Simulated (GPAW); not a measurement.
## PtSeS (1T multilayer): G0W0 with GPAW, start to end

How does a plane-wave GW calculation on PtSeS (1T multilayer) run from the first input to the gap?

Program: GPAW 26.7.0. Level of theory: LDA and many-body steps on it, plane waves. Results are calculated unless marked as measured.

## Step 1: Set-up

The cell holds 6 atoms: 2 Pt, 2 S and 2 Se. Cell: a = 3.660 Å, b = 3.660 Å, c = 19.200 Å, α = 90.0°, β = 90.0°, γ = 120.0°. It derives from PtSeS. Vacuum lies along c.

The start is a generated structure, not a measured one. Spin-orbit coupling is left out unless a step names it.

## Step 2: Relaxation

This step: GPAW 26.7.0; DFT, LDA, plane waves, PAW.

Gaps follow bond lengths, so the structure is brought to rest first.

File run.py:

```python
import json
import numpy as np
from gpaw.mpi import world
from ase import Atoms
from ase.constraints import FixSymmetry
from ase.filters import FrechetCellFilter
from ase.optimize import BFGS
from gpaw import GPAW, PW, FermiDirac

atoms = Atoms(['Pt', 'S', 'Se', 'Pt', 'S', 'Se'],
    cell=[[3.6600000000, 0.0000000000, 0.0000000000],
      [-1.8300000000, 3.1696529779, 0.0000000000],
      [0.0000000000, 0.0000000000, 19.2000000000]],
    scaled_positions=[[0.0000000000, 0.0000000000, 0.3539062500],
      [0.3333333333, 0.6666666667, 0.4205729168],
      [0.6666666667, 0.3333333333, 0.2872395832],
      [0.0000000000, 0.0000000000, 0.6460937500],
      [0.3333333333, 0.6666666667, 0.7127604168],
      [0.6666666667, 0.3333333333, 0.5794270832]],
    pbc=(True, True, False))
atoms.set_constraint(FixSymmetry(atoms))
atoms.calc = GPAW(mode=PW(550),
    xc='LDA',
    kpts={'size': (9, 9, 1), 'gamma': True},
    occupations=FermiDirac(0.02),
    convergence={'density': 1e-5},
    txt='relax.txt')
steps = []
opt = BFGS(FrechetCellFilter(atoms, mask=[1, 1, 0, 0, 0, 1]), logfile='bfgs.log')
opt.attach(lambda: steps.append([atoms.get_potential_energy(), atoms.cell[:], atoms.positions.copy(), atoms.get_forces()]))
converged = opt.run(fmax=0.03, steps=50)
res = {'converged': bool(converged), 'steps': steps, 'cell': atoms.cell[:], 'frac': atoms.get_scaled_positions()}

if world.rank == 0:
    with open('result.json', 'w') as f:
        json.dump(res, f, default=lambda x: x.tolist())
```

Started as:

```console
> mpirun -n 8 gpaw python run.py
```

Numbers of over 12 decimals in the logs are rounded to 6 here.

Output:

```text
Step     Time          Energy          fmax
BFGS:    0       -35.382733        1.229154
BFGS:    1       -35.465763        0.936692
BFGS:    2       -35.577427        0.392977
[...]
BFGS:   18       -35.694494        0.057965
BFGS:   19       -35.695326        0.026008
```

Run time: 8.4 min. Hardware: 8 MPI ranks of Arm Neoverse V1, shared host; peak memory 2.5 GiB.

The steps of the relaxation:

```
step  energy less that of the first step (eV)  largest force (eV/Å)
   1                                   0.0000                1.2292
   2                                  -0.0830                0.9367
   3                                  -0.1947                0.3930
   4                                  -0.2006                0.2118
   5                                  -0.2063                0.1005
   6                                  -0.2090                0.1909
   7                                  -0.2113                0.2303
   8                                  -0.2151                0.2284
   9                                  -0.2186                0.1533
  10                                  -0.2204                0.0614
  11                                  -0.2210                0.0667
  12                                  -0.2214                0.0886
  13                                  -0.2225                0.1211
  14                                  -0.2251                0.1734
  15                                  -0.2315                0.2505
  16                                  -0.2515                0.4122
  17                                  -0.2674                0.5227
  18                                  -0.2867                0.3610
  19                                  -0.3118                0.0490
  20                                  -0.3126                0.0260
```

The atoms that moved most (Å):

```
atom     dx     dy      dz  length
  S5  0.000  0.000  -0.509   0.509
 Pt1  0.000  0.000   0.497   0.497
 Se3  0.000  0.000   0.456   0.456
 Se6  0.000  0.000  -0.417   0.417
 Pt4  0.000  0.000  -0.409   0.409
  S2  0.000  0.000   0.382   0.382
```

The relaxed structure:

```cif
data_structure
_symmetry_space_group_name_H-M 'P 1'
_symmetry_Int_Tables_number 1
_cell_length_a 3.6170
_cell_length_b 3.6170
_cell_length_c 19.2000
_cell_angle_alpha 90.000
_cell_angle_beta 90.000
_cell_angle_gamma 120.000
_cell_volume 217.53
loop_
_atom_site_label
_atom_site_type_symbol
_atom_site_fract_x
_atom_site_fract_y
_atom_site_fract_z
_atom_site_occupancy
Pt1 Pt 0.00000 0.00000 0.37977 1
S2 S 0.33333 0.66667 0.44047 1
Se3 Se 0.66667 0.33333 0.31098 1
Pt4 Pt 0.00000 0.00000 0.62479 1
S5 S 0.33333 0.66667 0.68623 1
Se6 Se 0.66667 0.33333 0.55770 1
```

## Step 3: Ground state

The ground-state density comes first.

File run.py:

```python
import json
import numpy as np
from gpaw.mpi import world
from ase import Atoms
from gpaw import GPAW, PW, FermiDirac

atoms = Atoms(['Pt', 'S', 'Se', 'Pt', 'S', 'Se'],
    cell=[[3.6169771528, 0.0000000000, 0.0000000000],
      [-1.8084885764, 3.1323940993, 0.0000000000],
      [0.0000000000, 0.0000000000, 19.2000000000]],
    scaled_positions=[[0.0000000000, 0.0000000000, 0.3797700352],
      [0.3333333333, 0.6666666667, 0.4404679523],
      [0.6666666667, 0.3333333333, 0.3109847323],
      [0.0000000000, 0.0000000000, 0.6247930095],
      [0.3333333333, 0.6666666667, 0.6862348698],
      [0.6666666667, 0.3333333333, 0.5576960259]],
    pbc=(True, True, False))
calc = GPAW(mode=PW(450),
    xc='LDA',
    kpts={'size': (12, 12, 1), 'gamma': True},
    occupations=FermiDirac(0.001),
    nbands=-9,
    convergence={'density': 1e-6, 'bands': -3},
    maxiter=100,
    txt='gs.txt')
atoms.calc = calc
res = {'energy': atoms.get_potential_energy(), 'forces': atoms.get_forces(), 'stress': atoms.get_stress()}
kpts = calc.get_ibz_k_points()
res['kpts'] = kpts
res['eigenvalues'] = [calc.get_eigenvalues(kpt=k) for k in range(len(kpts))]
res['n_electrons'] = calc.get_number_of_electrons()
calc.write('gs.gpw')

if world.rank == 0:
    with open('result.json', 'w') as f:
        json.dump(res, f, default=lambda x: x.tolist())
```

Started as:

```console
> mpirun -n 8 gpaw python run.py
```

Output:

```text
__  _  _
 | _ |_)|_||  |
 |__||  | ||/\| - 26.7.0

Input parameters:
  mode=PW(ecut=450.000000),
  convergence={'density': 1e-06, 'bands': -3},
  kpts=MonkhorstPack(size=(12, 12, 1), gamma=True),
  maxiter=100,
  nbands=-9,
  occupations=Occupations(name='fermi-dirac', width=0.001, fixmagmom=False),
  xc=XC(name='LDA')
  [... matrices ...]
Diagonalizing LCAO Hamiltonian
Converting LCAO to pw mode

         S

       Pt
            Se

         S

       Pt
            Se

Atoms  # Å, Bohr magnetons
|   | symbol |         x |        y |         z |    initial magnetic moments |
| 0 |     Pt |  0.000000 | 0.000000 |  7.291585 | ( 0.0000,  0.0000,  0.0000) |
| 1 |      S | -0.000000 | 2.088263 |  8.456985 | ( 0.0000,  0.0000,  0.0000) |
| 2 |     Se |  1.808489 | 1.044131 |  5.970907 | ( 0.0000,  0.0000,  0.0000) |
| 3 |     Pt |  0.000000 | 0.000000 | 11.996026 | ( 0.0000,  0.0000,  0.0000) |
| 4 |      S | -0.000000 | 2.088263 | 13.175710 | ( 0.0000,  0.0000,  0.0000) |
| 5 |     Se |  1.808489 | 1.044131 | 10.707764 | ( 0.0000,  0.0000,  0.0000) |

Unit cell  # Å
| periodic |         x |        y |         z |   lengths |     angles |
|      yes |  3.616977 | 0.000000 |  0.000000 |  3.616977 |  90.000000 |
|      yes | -1.808489 | 3.132394 |  0.000000 |  3.616977 |  90.000000 |
|       no |  0.000000 | 0.000000 | 19.200000 | 19.200000 | 120.000000 |

Number of symmetries: 6
Symmetry operations  # r_c * U_cc + t_c -> r_c
|   | kind |            matrix            |
| 0 |  σ   |  1, 1, 0,  0,-1, 0,  0, 0, 1 |
| 1 |  E   |  1, 0, 0,  0, 1, 0,  0, 0, 1 |
| 2 |  C3  |  0, 1, 0, -1,-1, 0,  0, 0, 1 |
| 3 |  σ   |  0,-1, 0, -1, 0, 0,  0, 0, 1 |
| 4 |  σ   | -1, 0, 0,  1, 1, 0,  0, 0, 1 |
| 5 |  C3  | -1,-1, 0,  1, 0, 0,  0, 0, 1 |

BZ-sampling:
  Number of BZ points: 144
  Number of IBZ points: 19

  Monkhorst-Pack size: [12, 12, 1]
  Monkhorst-Pack shift: [0.041667, 0.041667, 0.0]

K-points  # in reciprocal-cell coordinates
|     |                                coordinates |     weight |
|   0 | ( -0.00000000,  -0.00000000,   0.00000000) | 0.00694444 |
|   1 | (  0.08333333,  -0.00000000,   0.00000000) | 0.04166667 |
|   2 | (  0.16666667,  -0.08333333,   0.00000000) | 0.04166667 |
|   3 | (  0.16666667,  -0.00000000,   0.00000000) | 0.04166667 |
|   4 | (  0.25000000,  -0.08333333,   0.00000000) | 0.08333333 |
|   5 | (  0.25000000,  -0.00000000,   0.00000000) | 0.04166667 |
|   6 | (  0.33333333,  -0.16666667,   0.00000000) | 0.04166667 |
|   7 | (  0.33333333,  -0.08333333,   0.00000000) | 0.08333333 |
|   8 | (  0.33333333,  -0.00000000,   0.00000000) | 0.04166667 |
|   9 | (  0.33333333,   0.33333333,   0.00000000) | 0.01388889 |
| ... |                                            |            |
|  18 | (  0.50000000,   0.50000000,   0.00000000) | 0.02083333 |

Plane wave coefficients: 4736
Cutoff: 450.000000 eV

Spin-components: 1 (collinear spins)
Bands:           37
Projectors:      32
Spin-degeneracy: 2
Datatype:        complex128

  Storage: CPU
  Wave functions: 52_989_328 bytes (6_623_666 per core)
  Projectors: 44_396_464 bytes (5_549_558 per core)
  [... matrices ...]
Parallelization:
  kpt:    4
  domain: 2
  band:   1

Density:
  Valence electrons: 56.0
  Components: 1
  Grid points: [18 18 96]
  Charge: 0.0  # |e|

Potential:
  Grid points: [18 18 96]

species:
  Pt:
    name:    Platinum
    Z:       78.0
    valence: 16
    core:    62
    charge:  0.0  # [|e|]
    compensation charges:
      type: gauss
      rc: 0.41  # [Å]
      lmax: 2
    cutoffs:
      filter: 2.26  # [Å]
      core: 2.26  # [Å]
    projectors
    | kind |    occ | energy [eV] | rcut [Å] |
    |   6s |  1.000 |      -5.930 |    1.307 |
    |   5p |  6.000 |     -56.318 |    1.371 |
    |   6p |  0.000 |      -0.962 |    1.371 |
    |   5d |  9.000 |      -6.387 |    1.307 |
    |    s |        |      21.281 |    1.307 |
    |    d |        |      20.825 |    1.307 |

    Using partial waves for Pt as LCAO basis

  S:
    name:    Sulfur
    Z:       16.0
    valence: 6
    core:    10
    charge:  0.0  # [|e|]
    compensation charges:
      type: gauss
      rc: 0.24  # [Å]
      lmax: 2
    cutoffs:
      filter: 1.77  # [Å]
      core: 1.66  # [Å]
    projectors
    | kind |    occ | energy [eV] | rcut [Å] |
    |   3s |  2.000 |     -17.278 |    0.974 |
    |   3p |  4.000 |      -7.106 |    0.979 |
    |    s |        |       9.933 |    0.974 |
    |    p |        |      20.105 |    0.979 |
    |    d |        |       0.000 |    0.900 |

    Using partial waves for S as LCAO basis

  Se:
    name:    Selenium
    Z:       34.0
    valence: 6
    core:    28
    charge:  0.0  # [|e|]
    compensation charges:
      type: gauss
      rc: 0.27  # [Å]
      lmax: 2
    cutoffs:
      filter: 1.77  # [Å]
      core: 2.67  # [Å]
    projectors
    | kind |    occ | energy [eV] | rcut [Å] |
    |   4s |  2.000 |     -17.472 |    0.847 |
    |   4p |  4.000 |      -6.656 |    1.005 |
    |    s |        |       9.739 |    0.847 |
    |    p |        |      20.555 |    1.005 |
    |    d |        |       0.000 |    0.847 |

    Using partial waves for Se as LCAO basis

Reference energy: -1153877.012905  # eV

eigensolver:
  PPCG
  Converge bands: -3
  niter=2

density mixing:
  MSR1-Mixer
  Pratt-step length: 0.05
  Maximum mixing coefficient: 0.75
  Old densities: 10
  SVD Regularization: 0.005
  Good broyden scale: 1.0
  Trust region scale: 1.0
  Backstep threshold: 4.0
  History deletion threshold: 6.0
  Fourier metric: weight=20.0, sigma=0.015

occupation numbers:
  Fermi-Dirac:
    width: 0.0010  # eV

poisson solver:
  ecut: 3600.000000  # eV

xc functional:
  name: None

Initialization done in: 3.201 s

convergence criteria:
- Maximum integral of absolute [dens]ity change: 1e-06 electrons / valence electron
- Maximum [total energy] change in last 3 cyles: 0.0005 eV / valence electron
- Maximum integral of absolute [eigenst]ate change: 4e-08 eV^2 / valence electron
maximum number of iterations: 100

SCF iterations
|iter     |     time |      energy | eigst |  dens |
|iter:   1|  |  -38.083878 | +0.68 |       |
|iter:   2|  |  -37.364627 | -0.44 | -1.11 |
|iter:   3|  |  -35.960691 | -0.55 | -1.16 |
|iter:   4|  |  -36.429329 | -0.38 | -1.56 |
|iter:   5|  |  -35.695821 | -0.77 | -1.42 |
|iter:   6|  |  -35.672711 | -1.73 | -1.95 |
|iter:   7|  |  -35.662240 | -2.28 | -2.24 |
|iter:   8|  |  -35.664425c| -2.69 | -2.84 |
|iter:   9|  |  -35.661850c| -3.14 | -2.71 |
|iter:  10|  |  -35.661866c| -3.80 | -3.34 |
|iter:  11|  |  -35.661869c| -4.40 | -4.09 |
|iter:  12|  |  -35.661869c| -4.95 | -4.46 |
|iter:  13|  |  -35.661870c| -5.42 | -4.84 |
|iter:  14|  |  -35.661870c| -5.89 | -5.23 |
|iter:  15|  |  -35.661870c| -6.24 | -5.55 |
|iter:  16|  |  -35.661870c| -6.67 | -6.20c|
|iter:  17|  |  -35.661870c| -7.03 | -6.64c|
|iter:  18|  |  -35.661870c| -7.35 | -7.09c|
|iter:  19|  |  -35.661870c| -7.66c| -7.27c|

Converged in 19 steps
SCF loop duration: 30.949 s (1.629 s/step)
Energy contributions relative to reference atoms: (reference = -1153877.012905)
  [... matrices ...]
Energy contributions:
  Kinetic:          14.004885
  Coulomb:         -16.613897
  Zero:             -1.096071
  External:          0.000000
  Xc:              -31.956788
  Entropy:          -0.000000
  Spinorbit:         0.000000
  ----------------------------
  Free energy:     -35.661870
  Extrapolated:    -35.661870

dipole moment: (-11.591151, -22.260567, -0.120936)  # |e|*Ang

Fermi level: 1.803
Eigenvalues  # (at kpt = [-0.000, -0.000, 0.000])
| band index |      eig [eV] | occ [0-2] |
|          0 |       -52.456 |     2.000 |
|        ... |               |           |
|         20 |        -0.963 |     2.000 |
|         21 |        -0.704 |     2.000 |
|         22 |         0.021 |     2.000 |
|         23 |         0.119 |     2.000 |
|         24 |         0.119 |     2.000 |
|         25 |         0.593 |     2.000 |
|         26 |         0.593 |     2.000 |
|         27 |         1.347 |     2.000 |
|         28 |         3.394 |     0.000 |
[...]
|         35 |         6.585 |     0.000 |
|         36 |         6.975 |     0.000 |

Gap: 0.288 eV
Transition (v -> c):
  (s=0, k=1, n=27, [0.08, -0.00, 0.00]) -> (s=0, k=9, n=28, [0.33, 0.33, 0.00])
Direct/indirect transitions are different
Direct gap: 0.973 eV
Transition at: (s=0, k=2, n=27, [0.17, -0.08, 0.00])
vacuum-level: 6.887  # V

Forces  # eV/Ang
|        x |        y |        z |
| -0.00000 | -0.00000 |  0.01384 |  # Pt   0
|  0.00000 |  0.00000 | -0.00968 |  # S    1
|  0.00000 |  0.00000 |  0.00396 |  # Se   2
| -0.00000 |  0.00000 | -0.01051 |  # Pt   3
|  0.00000 | -0.00000 |  0.03058 |  # S    4
|  0.00000 |  0.00000 | -0.02816 |  # Se   5

Force computation time: 0.158  # s

Stress tensor  # eV/Ang^3
|        x |        y |        z |
| 0.000974 | 0.000000 | 0.000000 |
| 0.000000 | 0.000974 | 0.000000 |
| 0.000000 | 0.000000 | 0.001073 |

Stress computation time: 1.043  # s

# Writing to gs.gpw (mode='')
  [... matrices ...]
```

The job ended after 39 s (8 MPI ranks; peak memory 1.4 GiB; 3.9 min of CPU time).

Numbers from this step:

```
total energy               : -35.66 eV
gap                        : 0.2877 eV
k of the valence top       : 0.0833, 0, 0
k of the conduction bottom : 0.3333, 0.3333, 0
least direct gap           : 0.9728 eV
```

The gap is indirect, with the least direct gap 0.69 eV higher.

## Step 4: Bands along the symmetry lines

Levels along a band path, at the cheap level, show where the edges lie and whether the meshes to come will hold them.

File run.py:

```python
import json
import numpy as np
from gpaw.mpi import world
from gpaw import GPAW

path = [[0.000000, 0.000000, 0.000000],
    [0.062500, 0.000000, 0.000000],
    [0.125000, 0.000000, 0.000000],
    [0.187500, 0.000000, 0.000000],
    [0.250000, 0.000000, 0.000000],
    [0.312500, 0.000000, 0.000000],
    [0.375000, 0.000000, 0.000000],
    [0.437500, 0.000000, 0.000000],
    [0.500000, 0.000000, 0.000000],
    [0.479167, 0.041667, 0.000000],
    [0.458333, 0.083333, 0.000000],
    [0.437500, 0.125000, 0.000000],
    [0.416667, 0.166667, 0.000000],
    [0.395833, 0.208333, 0.000000],
    [0.375000, 0.250000, 0.000000],
    [0.354167, 0.291667, 0.000000],
    [0.333333, 0.333333, 0.000000],
    [0.291667, 0.291667, 0.000000],
    [0.250000, 0.250000, 0.000000],
    [0.208333, 0.208333, 0.000000],
    [0.166667, 0.166667, 0.000000],
    [0.125000, 0.125000, 0.000000],
    [0.083333, 0.083333, 0.000000],
    [0.041667, 0.041667, 0.000000],
    [0.000000, 0.000000, 0.000000]]
calc = GPAW('gs.gpw').fixed_density(kpts=path,
    symmetry='off',
    nbands=38,
    convergence={'bands': 34},
    txt='bands.txt')
res = {}
kpts = calc.get_ibz_k_points()
res['kpts'] = kpts
res['eigenvalues'] = [calc.get_eigenvalues(kpt=k) for k in range(len(kpts))]
res['n_electrons'] = calc.get_number_of_electrons()

if world.rank == 0:
    with open('result.json', 'w') as f:
        json.dump(res, f, default=lambda x: x.tolist())
```

Started as:

```console
> mpirun -n 8 gpaw python run.py
```

Output:

```text
Diagonalizing LCAO Hamiltonian
Converting LCAO to pw mode
convergence criteria:
- Maximum integral of absolute [eigenst]ate change: 4e-08 eV^2 / valence electron
maximum number of iterations: 100

SCF iterations
|iter     |     time |      energy | eigst |  dens |
|iter:   1|  |             | +0.53 |       |
|iter:   2|  |             | -0.51 |       |
|iter:   3|  |             | -1.01 |       |
[...]
|iter:  15|  |             | -6.87 |       |
|iter:  16|  |             | -7.30 |       |
|iter:  17|  |             | -7.73c|       |
SCF steps: 17
  __  _  _
 | _ |_)|_||  |
 |__||  | ||/\| - 26.7.0

Input parameters:
  mode=PW(ecut=450.000000),
  convergence={'bands': 34},
  gpts=array([18, 18, 96]),
  kpts=KPoints(kpts=array([[0.      , 0.      , 0.      ],
         [0.0625  , 0.      , 0.      ],
         [0.125   , 0.      , 0.      ],
         [0.1875  , 0.      , 0.      ],
[...]
[0.479167, 0.041667, 0.      ],
         [0.458333, 0.083333, 0.      ],
[...]
[0.416667, 0.166667, 0.      ],
[...]
[0.25    , 0.25    , 0.      ],
[...]
[0.125   , 0.125   , 0.      ],
         [0.083333, 0.083333, 0.      ],
         [0.041667, 0.041667, 0.      ],
         [0.      , 0.      , 0.      ]])),
  maxiter=100,
  nbands=38,
  occupations=Occupations(name='fermi-dirac', width=0.001, fixmagmom=False),
  parallel={},
  symmetry=Symmetry(point_group=False, time_reversal=False),
  xc=XC(name='LDA')
  [... matrices ...]
timing:  # [seconds]
  Total: 0.049  # ━━━━━━━━━━━━━━━━━━━━━━━━━━━━━━━━━━━━━━━━━━━━━━━━━━━━━━━━━━━
```

It took 61 s on 8 MPI ranks; peak memory 1.6 GiB; 4.8 min of CPU time.

Numbers from this step:

```yaml
gap: 0.3130 eV
k_of_the_valence_top: 0.125, 0, 0
k_of_the_conduction_bottom: 0.3333, 0.3333, 0
least_direct_gap: 0.8554 eV
```

The gap is 0.313 eV, +0.025 eV from the run before at this level.

Electronic bands along the path, in eV, zero at the top of the highest filled band:

```
  point  band 25  band 26  band 27  band 28  band 29  band 30  band 31  band 32
      Γ    -1.45    -0.97    -0.97    -0.22     1.83     1.83     2.52     2.52
halfway    -1.69    -1.25    -1.21    -0.63     0.40     1.31     1.50     2.15
      M    -3.02    -2.78    -2.49    -1.62     1.28     1.45     1.96     2.40
halfway    -2.65    -2.35    -1.74    -1.46     0.92     1.00     1.59     2.12
      K    -2.28    -2.15    -1.83    -1.46     0.31     0.84     1.63     1.98
halfway    -1.63    -1.53    -1.14    -0.64     0.64     0.91     1.28     1.95
      Γ    -1.45    -0.97    -0.97    -0.22     1.83     1.83     2.52     2.52
```

[end of part 1 of 2]

[Paths, hosts, dates, memory and timing lines, banners, echoed tables and standing remarks are left out of the program output.]

[Logs are printed without paths, hosts, clocks, repeated set-up lines and the standing remarks that a program may print on its own settings, such as how far it seeks lower states.]

[Runs of the session that timed out or met a known fault of the program may be left out.]

[Hosts, paths, dates, database ids (printed as entryN), source tags and the programs' standing remarks are cut or masked in the printed files.]
